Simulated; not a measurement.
Computed results, one entry a study.

**Stack of 2H-VOS under NbSi2N4, unshifted in a perpendicular field**

The cell holds 10 atoms: 1 S, 1 V, 1 O, 4 N, 2 Si and 1 Nb. Its edges and angles: a = 2.948 Å, b = 2.948 Å, c = 30.173 Å, α = 90.0°, β = 90.0°, γ = 120.0°. Regions: layer 1: 2H-VOS, 3 atoms (1 S, 1 V and 1 O); layer 2: NbSi2N4, 7 atoms (4 N, 2 Si and 1 Nb). Vacuum lies along c.

- method: plane-wave DFT, PBE-D3(BJ), built-in PAW (and 1 further level or step)
- program: unnamed code
- settings of one run: cutoff 420 eV, 18×18×1 k-mesh, smearing width 0.05 eV, collinear spin, 2 layers, stack of 2H-VOS under NbSi2N4, unshifted, PAW set soft 2, starting moments -0.03 0.46 0.05 0.01 0 0.01 0.36 0 0 0.01 μB
- cost: 9 runs, 26 min in all on 4 threads of Arm Neoverse V1, shared host (the runs of this entry)
- notes: The run is spin-polarised, with a total moment of -0.25 μB a cell (absolute 1.63). The program’s warnings: seeded moment not kept, vacuum below Fermi and xc potential rough in thin density. There is no gap over 0.03 eV, with or without the field. Spin-orbit coupling is left out. The outer anions sit over the metal atoms, one of several polytypes of such layers and not the lowest for every compound.
- gap without field: none
- work function, upper face: 5.46 eV
- step between the vacuum levels: -0.0681 eV
- equivalent conductor thickness, atoms held: 13.7 Å

The induced dipole equals that of a perfect conductor 13.68 Å thick, while the outer atoms lie 12.17 Å apart. The two faces differ: the vacuum level above lies 0.07 eV lower than the one below.

[Hosts, paths, dates, database ids (printed as entryN), source tags and the programs' standing remarks are cut or masked in the printed files.]

[Maps of the electrostatic potential energy from the program leave out the sawtooth potential of an applied field or a dipole correction, so their vacuum need not be flat; planar profiles and work functions include it.]
